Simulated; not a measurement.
# Molecular dynamics of Janus WSSe antidot lattice, bare edges, S on Se sites (39 atoms)

Wanted: a short trajectory of Janus WSSe antidot lattice, bare edges, S on Se sites (39 atoms) with its pair distributions.

Main program and level: unnamed code; Kohn-Sham DFT, PBE, PAW (set soft_2, large core), plane waves.

**1. The starting structure**

The cell holds 39 atoms: 13 W, 18 S and 8 Se. Its edges and angles: a = 12.880 Å, b = 11.154 Å, c = 13.230 Å, α = 90.0°, β = 90.0°, γ = 90.0°. It derives from WSeS (Janus WSSe). Janus WSSe (a = 3.22 Å), rectangular cell with x along the zigzag direction; 4 x 2 cells with a hole of radius 2.5 Å, 10 Å of vacuum, 5 of 13 Se replaced by S at random; not relaxed, displaced by a Gaussian of 0.02 Å. Vacuum lies along c.

Before any run, some limits are plain. The main run has no spin polarisation, so moments on W can't form in it, and no Hubbard term. Sampling is at Γ alone, for a cell whose shortest periodic width is 11 Å. Spin–orbit coupling is left out, which matters for the levels of the heavy elements.

**2. Dynamics at 600 K**

A Nosé–Hoover thermostat steers the temperature while disturbing the dynamics little. The time step is 2.0 fs.

File input.yaml:

```yaml
crystal:
  lattice:
    - [12.88, 0.0, 0.0]
    - [0.0, 11.15441, 0.0]
    - [0.0, 0.0, 13.23]
  atoms:
    - { symbol: W, position: [0.00046, 0.17259, 0.50545] }
    - { symbol: S, position: [0.1257, 0.08161, 0.62374] }
    - { symbol: S, position: [0.12471, 0.08461, 0.37858] }
    - { symbol: W, position: [0.12756, 0.41764, 0.50548] }
    - { symbol: S, position: [0.99812, 0.33375, 0.62348] }
    - { symbol: Se, position: [0.00086, 0.33598, 0.37967] }
    - { symbol: W, position: [0.00245, 0.66568, 0.5042] }
    - { symbol: S, position: [0.12663, 0.5833, 0.62226] }
    - { symbol: Se, position: [0.12514, 0.58255, 0.37975] }
    - { symbol: W, position: [0.12582, 0.91496, 0.50545] }
    - { symbol: S, position: [0.99948, 0.83561, 0.61953] }
    - { symbol: Se, position: [0.99809, 0.83044, 0.3793] }
    - { symbol: W, position: [0.25203, 0.16811, 0.50898] }
    - { symbol: S, position: [0.37563, 0.08366, 0.62282] }
    - { symbol: S, position: [0.37634, 0.08247, 0.37892] }
    - { symbol: S, position: [0.25264, 0.32892, 0.62278] }
    - { symbol: S, position: [0.25067, 0.33256, 0.37747] }
    - { symbol: W, position: [0.2511, 0.66838, 0.50483] }
    - { symbol: W, position: [0.37416, 0.91208, 0.50628] }
    - { symbol: S, position: [0.25008, 0.83421, 0.62186] }
    - { symbol: S, position: [0.25045, 0.82887, 0.37845] }
    - { symbol: W, position: [0.50108, 0.16886, 0.50846] }
    - { symbol: S, position: [0.62454, 0.08118, 0.61961] }
    - { symbol: Se, position: [0.62516, 0.08278, 0.37679] }
    - { symbol: W, position: [0.62462, 0.91469, 0.50767] }
    - { symbol: S, position: [0.4986, 0.83712, 0.62109] }
    - { symbol: S, position: [0.4953, 0.83303, 0.37707] }
    - { symbol: W, position: [0.75153, 0.1683, 0.50834] }
    - { symbol: S, position: [0.87402, 0.08233, 0.62116] }
    - { symbol: Se, position: [0.8744, 0.08303, 0.37639] }
    - { symbol: W, position: [0.87234, 0.41729, 0.50524] }
    - { symbol: S, position: [0.75156, 0.33252, 0.62225] }
    - { symbol: Se, position: [0.75194, 0.33329, 0.37669] }
    - { symbol: W, position: [0.7488, 0.6694, 0.50957] }
    - { symbol: S, position: [0.87414, 0.58447, 0.61965] }
    - { symbol: Se, position: [0.87177, 0.58501, 0.37763] }
    - { symbol: W, position: [0.87862, 0.91698, 0.50735] }
    - { symbol: S, position: [0.74951, 0.83108, 0.62082] }
    - { symbol: Se, position: [0.75007, 0.8342, 0.3771] }
kpoints:
  mp_grid: { grid: [1, 1, 1] }
hamiltonian:
  xc: pbe
  pseudopotentials: { kind: paw, core: large }
scf:
  occupations: { method: gaussian, width: 0.025 }
output:
  forces: true
md:
  timestep: 2.0
  n_steps: 106
  ensemble: nvt_nose_hoover
  temperature: 600
  initial_velocities: maxwell_boltzmann
  seed: 4180
```

On the command line:

```sh
dft run input.yaml --threads 4 --pin off --max-ram 8192MiB --backend cpu --events-out ev --progress --plain --runs-dir out
```

Numbers of over 12 decimals in the logs are rounded to 6 here.

The program printed:

```text
Warning: md: disabling space-group detection — thermal motion breaks the input geometry's symmetry, so no spatial operation reduces the k-mesh or symmetrises the density; time reversal is kept, so that k and −k are solved as one point where they differ and the mesh holds both, and exact exchange and, on two spinor components, a DFT+U term hold to it where the run has them: [...]
Engine: dft, aarch64-unknown-linux-gnu
Pseudopotentials: kind: paw
Pseudopotential: W, paw, valence charge 14, recommended cutoff 420 eV (normal), W.paw
Pseudopotential: S, paw, valence charge 6, recommended cutoff 420 eV (normal), S.paw
Pseudopotential: Se, paw, valence charge 6, recommended cutoff 420 eV (normal), Se.paw#standard-large-core
Functional definition: PBE
  parameter kappa = 0.804
  parameter beta = 0.066725
  exchange = pbe_x(kappa = kappa, mu = beta*pi^2/3)
  correlation = pbe_c(beta = beta)
Crystal: 39 atoms, lattice volume = 1900.738 Å³
Basis set: ecut = 420 eV, 37127 PW (Γ), exchange–correlation on 180×150×180 points (8 copies of the dense FFT grid, shifted against one another)
Bands: 208, of which v1, the nominal top of the filled ones, is band 169 counted from 1 (168 counted from 0)
Symmetry: 1 space group operations
k-points: 1
Non-local potential: W, projectors of the file, l = 0: 3, l = 1: 2, l = 2: 2, l = 3: 1
Non-local potential: S, projectors of the file, l = 0: 2, l = 1: 2, l = 2: 2
Non-local potential: Se, projectors of the file, l = 0: 2, l = 1: 2, l = 2: 2
PAW form: soft (Blöchl's): semilocal exchange-correlation on the pseudo side does not see the compensation charge
PAW one-centre angular grid: W, 590 points (default); XC on 64 Gauss nodes
PAW one-centre angular grid: S, 110 points (default); XC on 64 Gauss nodes
PAW one-centre angular grid: Se, 110 points (default); XC on 64 Gauss nodes
Initial density: superposition of atomic densities (neutral atoms: chi_scale 0, normalization atom)
Initial wavefunctions: pseudopotential atomic-orbital guess
Functional: x = pbe(κ = 0.804, μ = 0.219515), c = pbe(β = 0.066725)
SCF iter   1: F=—  HF=-171887.153704 eV  |F-HF|=—  |Δ(HF+E_count)|=         —  Δρ=3.15e-2  dr2=3.80e1  ethr=3.10e-3  ⟨swp⟩=8.0  Hψ=1003  notcnv=0  defer=1
preconditioner: auto → Resta (q_TF=auto, 2.046 Å⁻¹)  ε∞=3.7  [insulator: Δε(μ)=0.332 eV  Ē_g=7.990 eV  σ=0.025 eV  W_gap=1.00  n_scr=282 (ndim 8)  ℏωp=13.0 eV  f_vac=0.529  D(μ)=0.00/eV (n_scr^D=0)  ε∞_Penn≈3.7  vacuum switching on, ρ_ref=4.6e-3 e/Å³]
SCF iter   2: F=—  HF=-171883.489666 eV  |F-HF|=—  |Δ(HF+E_count)|=    3.66e0  Δρ=3.14e-2  dr2=7.01e1  ethr=3.10e-3  ⟨swp⟩=4.0  Hψ=420  notcnv=0  defer=31
SCF iter   3: F=—  HF=-171881.234456 eV  |F-HF|=—  |Δ(HF+E_count)|=    2.26e0  Δρ=1.78e-2  dr2=2.24e1  ethr=3.10e-3  ⟨swp⟩=4.0  Hψ=387  notcnv=0  defer=31
SCF iter   4: F=—  HF=-171879.603681 eV  |F-HF|=—  |Δ(HF+E_count)|=    1.63e0  Δρ=1.20e-2  dr2=8.34e0  ethr=3.10e-3  ⟨swp⟩=3.0  Hψ=493  notcnv=0  defer=31
SCF iter   5: F=—  HF=-171878.894582 eV  |F-HF|=—  |Δ(HF+E_count)|=   7.09e-1  Δρ=6.15e-3  dr2=2.46e0  ethr=2.47e-3  ⟨swp⟩=3.0  Hψ=248  notcnv=0  defer=31
SCF iter   6: F=—  HF=-171878.742048 eV  |F-HF|=—  |Δ(HF+E_count)|=   1.53e-1  Δρ=3.00e-3  dr2=2.14e-1  ethr=7.26e-4  ⟨swp⟩=2.0  Hψ=299  notcnv=0  defer=31
SCF iter   7: F=—  HF=-171878.748667 eV  |F-HF|=—  |Δ(HF+E_count)|=   6.62e-3  Δρ=2.15e-3  dr2=3.35e-1  ethr=6.35e-5  ⟨swp⟩=3.0  Hψ=284  notcnv=0  defer=31
SCF iter   8: F=—  HF=-171878.740612 eV  |F-HF|=—  |Δ(HF+E_count)|=   8.05e-3  Δρ=1.34e-3  dr2=1.65e-1  ethr=6.35e-5  ⟨swp⟩=3.0  Hψ=266  notcnv=0  defer=31
SCF iter   9: F=—  HF=-171878.733383 eV  |F-HF|=—  |Δ(HF+E_count)|=   7.23e-3  Δρ=5.07e-4  dr2=1.19e-2  ethr=4.88e-5  ⟨swp⟩=3.0  Hψ=204  notcnv=0  defer=31
SCF iter  10: F=—  HF=-171878.733166 eV  |F-HF|=—  |Δ(HF+E_count)|=   2.18e-4  Δρ=2.79e-4  dr2=2.81e-3  ethr=3.52e-6  ⟨swp⟩=3.0  Hψ=309  notcnv=0  defer=31
SCF iter  11: F=—  HF=-171878.733650 eV  |F-HF|=—  |Δ(HF+E_count)|=   4.84e-4  Δρ=1.54e-4  dr2=1.22e-3  ethr=8.32e-7  ⟨swp⟩=2.0  Hψ=251  notcnv=0  defer=31
SCF iter  12: F=—  HF=-171878.733690 eV  |F-HF|=—  |Δ(HF+E_count)|=   4.05e-5  Δρ=1.08e-4  dr2=6.63e-4  ethr=3.61e-7  ⟨swp⟩=2.0  Hψ=260  notcnv=0  defer=31
SCF iter  13: F=—  HF=-171878.733638 eV  |F-HF|=—  |Δ(HF+E_count)|=   5.28e-5  Δρ=3.94e-5  dr2=5.30e-5  ethr=1.96e-7  ⟨swp⟩=2.0  Hψ=234  notcnv=0  defer=31
SCF iter  14: F=—  HF=-171878.734033 eV  |F-HF|=—  |Δ(HF+E_count)|=   3.96e-4  Δρ=4.13e-5  dr2=1.53e-4  ethr=1.57e-8  ⟨swp⟩=2.0  Hψ=333  notcnv=0  defer=31
SCF iter  15: F=—  HF=-171878.734053 eV  |F-HF|=—  |Δ(HF+E_count)|=   1.99e-5  Δρ=2.80e-5  dr2=6.53e-5  ethr=1.57e-8  ⟨swp⟩=2.0  Hψ=250  notcnv=0  defer=31
SCF iter  16: F=—  HF=-171878.734044 eV  |F-HF|=—  |Δ(HF+E_count)|=   9.70e-6  Δρ=1.04e-5  dr2=6.78e-6  ethr=1.57e-8  ⟨swp⟩=2.0  Hψ=220  notcnv=0  defer=31
SCF iter  17: F=—  HF=-171878.733583 eV  |F-HF|=—  |Δ(HF+E_count)|=   4.61e-4  Δρ=9.85e-6  dr2=8.29e-6  ethr=2.01e-9  ⟨swp⟩=2.0  Hψ=259  notcnv=0  defer=31
SCF iter  18: F=—  HF=-171878.733583 eV  |F-HF|=—  |Δ(HF+E_count)|=   2.43e-7  Δρ=4.04e-6  dr2=7.34e-7  ethr=2.01e-9  ⟨swp⟩=2.0  Hψ=199  notcnv=0  defer=31
[...]
md step     6: t =    12.00 fs  T =   545.7 K  F+E_penalty+E_count = -171878.46504459 eV  E_kin = 2.680457 eV  conserved = -171875.78576521 eV  (4 SCF iters)
md step     7: t =    14.00 fs  T =   538.9 K  F+E_penalty+E_count = -171878.43075288 eV  E_kin = 2.646885 eV  conserved = -171875.78572873 eV  (4 SCF iters)
md step     8: t =    16.00 fs  T =   533.6 K  F+E_penalty+E_count = -171878.40372484 eV  E_kin = 2.620741 eV  conserved = -171875.78573594 eV  (5 SCF iters)
md step     9: t =    18.00 fs  T =   529.8 K  F+E_penalty+E_count = -171878.38426911 eV  E_kin = 2.602357 eV  conserved = -171875.78578278 eV  (4 SCF iters)
md step    10: t =    20.00 fs  T =   527.6 K  F+E_penalty+E_count = -171878.37210876 eV  E_kin = 2.591483 eV  conserved = -171875.78585530 eV  (14 SCF iters)
md step    11: t =    22.00 fs  T =   526.8 K  F+E_penalty+E_count = -171878.36655563 eV  E_kin = 2.587460 eV  conserved = -171875.78593533 eV  (5 SCF iters)
md step    12: t =    24.00 fs  T =   527.2 K  F+E_penalty+E_count = -171878.36674714 eV  E_kin = 2.589449 eV  conserved = -171875.78600818 eV  (5 SCF iters)
md step    13: t =    26.00 fs  T =   528.7 K  F+E_penalty+E_count = -171878.37189856 eV  E_kin = 2.596684 eV  conserved = -171875.78605885 eV  (5 SCF iters)
md step    14: t =    28.00 fs  T =   531.1 K  F+E_penalty+E_count = -171878.38151553 eV  E_kin = 2.608686 eV  conserved = -171875.78607559 eV  (5 SCF iters)
md step    15: t =    30.00 fs  T =   534.5 K  F+E_penalty+E_count = -171878.39551378 eV  E_kin = 2.625370 eV  conserved = -171875.78605866 eV  (4 SCF iters)
md step    16: t =    32.00 fs  T =   538.9 K  F+E_penalty+E_count = -171878.41420418 eV  E_kin = 2.647035 eV  conserved = -171875.78601937 eV  (5 SCF iters)
md step    17: t =    34.00 fs  T =   544.4 K  F+E_penalty+E_count = -171878.43812626 eV  E_kin = 2.674199 eV  conserved = -171875.78597632 eV  (5 SCF iters)
md step    18: t =    36.00 fs  T =   551.2 K  F+E_penalty+E_count = -171878.46774775 eV  E_kin = 2.707300 eV  conserved = -171875.78595439 eV  (5 SCF iters)
md step    19: t =    38.00 fs  T =   559.1 K  F+E_penalty+E_count = -171878.50309410 eV  E_kin = 2.746329 eV  conserved = -171875.78597807 eV  (4 SCF iters)
md step    20: t =    40.00 fs  T =   568.1 K  F+E_penalty+E_count = -171878.54339778 eV  E_kin = 2.790491 eV  conserved = -171875.78606308 eV  (12 SCF iters)
md step    21: t =    42.00 fs  T =   577.8 K  F+E_penalty+E_count = -171878.58686519 eV  E_kin = 2.837970 eV  conserved = -171875.78621227 eV  (7 SCF iters)
md step    22: t =    44.00 fs  T =   587.5 K  F+E_penalty+E_count = -171878.63063168 eV  E_kin = 2.885885 eV  conserved = -171875.78641601 eV  (5 SCF iters)
md step    23: t =    46.00 fs  T =   596.6 K  F+E_penalty+E_count = -171878.67092333 eV  E_kin = 2.930450 eV  conserved = -171875.78665291 eV  (5 SCF iters)
[...]
md step    99: t =   198.00 fs  T =   599.5 K  F+E_penalty+E_count = -171877.57015753 eV  E_kin = 2.944668 eV  conserved = -171875.78499998 eV  (5 SCF iters)
md step   100: t =   200.00 fs  T =   578.7 K  F+E_penalty+E_count = -171877.45580843 eV  E_kin = 2.842553 eV  conserved = -171875.78457392 eV  (15 SCF iters)
md step   101: t =   202.00 fs  T =   558.1 K  F+E_penalty+E_count = -171877.34291951 eV  E_kin = 2.741298 eV  conserved = -171875.78415164 eV  (7 SCF iters)
md step   102: t =   204.00 fs  T =   539.1 K  F+E_penalty+E_count = -171877.23847682 eV  E_kin = 2.647961 eV  conserved = -171875.78375940 eV  (5 SCF iters)
md step   103: t =   206.00 fs  T =   523.0 K  F+E_penalty+E_count = -171877.14895843 eV  E_kin = 2.569113 eV  conserved = -171875.78341880 eV  (6 SCF iters)
md step   104: t =   208.00 fs  T =   511.1 K  F+E_penalty+E_count = -171877.07996847 eV  E_kin = 2.510455 eV  conserved = -171875.78314884 eV  (5 SCF iters)
md step   105: t =   210.00 fs  T =   504.2 K  F+E_penalty+E_count = -171877.03590404 eV  E_kin = 2.476485 eV  conserved = -171875.78297029 eV  (5 SCF iters)
md step   106: t =   212.00 fs  T =   502.9 K  F+E_penalty+E_count = -171877.01959772 eV  E_kin = 2.470129 eV  conserved = -171875.78290724 eV  (11 SCF iters)
SCF converged after 11 iterations
Free energy (F): -171877.019598 eV
Harris-Foulkes:  -171877.019598 eV  (|F-HF|=2.37e-8)
Internal energy: -171877.007033 eV  (E = F + TS)
E sigma→0 (E₀):  -171877.013315 eV
Entropy (-TS):   -0.012565 eV (-0.322 meV/atom)
Fermi energy:    1.150279 eV
--- Per-component energies (eV) ---
  E_band       = -5863.259399
  E_kinetic    = 8564.903108
  E_local      = -99588.663570  (includes V_loc(G=0)·N_el)
  E_nonlocal   = 955.433007
  E_hartree    = 45650.814113
  E_xc         = -6723.949212
  E_vxc        = -5307.874571  (∫ρ·V_xc dr)
  E_paw        = -139757.351119  (= ΣΔE_a)
  E_vpaw       = -1788.681496  (= ΣTr[D̂ρ^β])
  E_aug_tail   = -0.000741  (compensation charges beyond the density's cutoff)
  E_ewald      = 19021.807381
  E_smearing   = -0.012565  (= −TS)
  E_closure    = 0.000000  (closes the sum)
  Σ components = -171877.019598   (vs F -171877.019598, Δ=0.00e0)
--- Forces (eV/Å), atoms counted from 1 ---
  atom   1  W      0.02595345     0.25938209    -0.87565684
  atom   2  S     -1.00991614    -0.65976202     0.46322055
  atom   3  S      0.68342811     1.01975809    -2.16387140
  atom   4  W     -0.54999288    -0.13257849    -0.83064660
  atom   5  S     -0.30262110     0.72700937     0.63020615
  atom   6  Se    -0.51527636    -0.31746770     1.39339183
  atom   7  W      0.24109092     0.20530899    -0.80057313
  atom   8  S     -1.02534257     0.56274185    -0.22230597
  atom   9  Se     1.07867539     0.52904300     1.31509590
  atom  10  W     -1.31327088    -2.13570782     3.02882636
  atom  11  S      0.04925327     0.53787956     0.16931919
  atom  12  Se     0.14193636    -0.16720052     1.04078641
  atom  13  W     -0.19041267     0.85892712    -1.08855438
  atom  14  S      0.86449695     0.10321959     1.85379989
[...]
atom  38  S     -0.28992840    -0.23790292    -0.81096298
  atom  39  Se    -0.87071943     0.95913835     0.37163718
  max |Σ_I F_I| component: 7.54e-5 eV/Å
--- MD trajectory: 106 steps, t = 0.0 → 212.0 fs ---
  final state: T = 502.9 K   F+E_penalty+E_count = -171877.01959772 eV   E_kin = 2.470129 eV
  conserved energy: peak-to-peak 4.446e-3 eV (1.140e-4 eV/atom) over 212.0 fs
```

Wall time 13 min (4 threads of Arm Neoverse V1, shared host); peak memory 1.7 GiB; 51 min of CPU time.

The program notes that potentials were chosen by core size and it switched symmetry off.

The trajectory, sampled:

| time (fs) | T (K) | potential (meV/atom) | conserved (meV/atom) |
| --- | --- | --- | --- |
| 0.0 | 600 | 0.0 | 0.00 |
| 14.0 | 539 | 7.8 | 0.02 |
| 28.0 | 531 | 9.0 | 0.01 |
| 42.0 | 578 | 3.8 | 0.01 |
| 56.0 | 602 | 1.5 | -0.02 |
| 70.0 | 462 | 20.1 | 0.04 |
| 84.0 | 417 | 27.0 | 0.06 |
| 98.0 | 575 | 9.3 | 0.00 |
| 114.0 | 633 | 6.0 | 0.02 |
| 128.0 | 624 | 10.7 | 0.02 |
| 142.0 | 624 | 14.3 | 0.02 |
| 156.0 | 599 | 20.9 | 0.04 |
| 170.0 | 599 | 24.1 | 0.06 |
| 184.0 | 658 | 19.8 | 0.02 |
| 198.0 | 599 | 29.8 | 0.04 |
| 212.0 | 503 | 43.9 | 0.09 |

Mean square displacement from the first frame to the last: W 0.087 Å², S 0.14 Å², Se 0.19 Å².

Positions (Å) and forces (eV/Å) at 212.0 fs:

```xyz
39
Lattice="12.880 0.000 0.000 0.000 11.154 0.000 0.000 0.000 13.230" Properties=species:S:1:pos:R:3:forces:R:3 pbc="T T T"
W    -0.007    1.876    6.737    0.026    0.259   -0.876
S     1.591    1.038    8.383   -1.010   -0.660    0.463
S     1.714    1.112    5.382    0.683    1.020   -2.164
W     1.942    4.733    6.856   -0.550   -0.133   -0.831
S    12.961    3.736    8.117   -0.303    0.727    0.630
Se    0.238    3.733    4.928   -0.515   -0.318    1.393
W     0.088    7.256    6.641    0.241    0.205   -0.801
S     1.883    6.459    8.456   -1.025    0.563   -0.222
Se    1.788    6.382    4.824    1.079    0.529    1.315
W     1.701   10.421    6.662   -1.313   -2.136    3.029
S    12.833    9.249    8.000    0.049    0.538    0.169
Se   12.935    9.385    4.822    0.142   -0.167    1.041
W     3.310    1.928    7.051   -0.190    0.859   -1.089
S     4.955    0.922    8.328    0.865    0.103    1.854
S     4.790    0.912    5.453   -0.625    0.491   -2.599
S     3.337    3.831    8.599   -0.284   -0.405    0.374
S     3.821    3.789    5.803    0.052    0.582   -1.568
W     2.881    7.786    6.763   -0.420   -1.526    0.906
W     4.824   10.189    6.856    0.645   -0.657    0.690
S     3.189    9.540    8.517   -0.240   -1.018   -1.004
S     3.309    9.482    5.309   -0.407    0.213   -3.080
W     6.550    1.639    6.683    0.995   -0.324    2.271
S     8.114    0.716    8.356   -0.745    0.430   -1.486
Se    7.902    0.944    4.784    0.382   -0.145    0.096
W     7.967   10.108    6.497   -0.601   -0.949    0.437
S     6.471    9.036    8.113    0.385    0.250   -0.362
S     6.122    9.095    5.048    1.331    0.872    1.182
W     9.434    1.946    6.766    0.077   -0.127   -0.670
S    11.156    0.809    8.032    0.143    0.399    1.388
Se   11.058    1.136    4.996    0.565   -0.428   -0.235
W    11.129    4.582    6.652    1.214    0.946    0.090
S     9.842    3.609    8.390   -0.595    0.139    0.009
Se    8.957    4.158    5.321    0.441   -0.479    0.417
W     9.996    7.359    6.402   -0.198   -0.063    1.560
S    11.301    6.456    8.244   -0.047   -0.406   -1.029
Se   11.460    6.279    4.721    0.054    0.319    0.464
W    11.129   10.168    6.524    0.862   -0.224   -1.323
S     9.602    9.141    8.052   -0.290   -0.238   -0.811
Se    9.661    9.072    4.662   -0.871    0.959    0.372
```

Table of mean square displacement by time lag:

| time lag (fs) | S (Å²) | Se (Å²) | W (Å²) |
| --- | --- | --- | --- |
| 2.0 | 1.7e-4 | 7.1e-5 | 3.4e-5 |
| 6.0 | 0.00152 | 6.4e-4 | 3.1e-4 |
| 10.0 | 0.00414 | 0.00179 | 8.5e-4 |
| 14.0 | 0.00789 | 0.00349 | 0.00165 |
| 18.0 | 0.0126 | 0.00572 | 0.00268 |
| 22.0 | 0.0179 | 0.00844 | 0.00393 |
| 28.0 | 0.0267 | 0.0133 | 0.00614 |
| 32.0 | 0.0326 | 0.0171 | 0.00779 |
| 36.0 | 0.0382 | 0.0211 | 0.00956 |
| 40.0 | 0.0433 | 0.0253 | 0.0114 |
| 44.0 | 0.0478 | 0.0297 | 0.0134 |
| 48.0 | 0.0514 | 0.0342 | 0.0154 |
| 54.0 | 0.0552 | 0.0410 | 0.0185 |
| 58.0 | 0.0567 | 0.0454 | 0.0206 |
| 62.0 | 0.0574 | 0.0498 | 0.0228 |
| 66.0 | 0.0574 | 0.0542 | 0.0251 |
| 70.0 | 0.0569 | 0.0583 | 0.0274 |
| 74.0 | 0.0560 | 0.0624 | 0.0297 |
| 80.0 | 0.0546 | 0.0682 | 0.0333 |
| 84.0 | 0.0537 | 0.0719 | 0.0358 |
| 88.0 | 0.0532 | 0.0755 | 0.0383 |
| 92.0 | 0.0532 | 0.0789 | 0.0410 |
| 96.0 | 0.0537 | 0.0822 | 0.0437 |
| 100.0 | 0.0549 | 0.0854 | 0.0464 |
| 106.0 | 0.0578 | 0.0900 | 0.0507 |

Over the second half of 212 fs the temperature averages 611 K with swings of 37 K r.m.s. The conserved energy stays within 0.11 meV/atom, peak to peak. From first frame to last Se has the largest mean square displacement, 0.19 Å² at the end; the farthest move is 1.01 Å. The run spans 0.21 ps, too short for its means to be equilibrium values.

[end of part 1 of 2]

[Logs are printed without paths, hosts, clocks, repeated set-up lines and the standing remarks that a program may print on its own settings, such as how far it seeks lower states.]

[Hosts, paths, dates, database ids (printed as entryN), source tags and the programs' standing remarks are cut or masked in the printed files.]
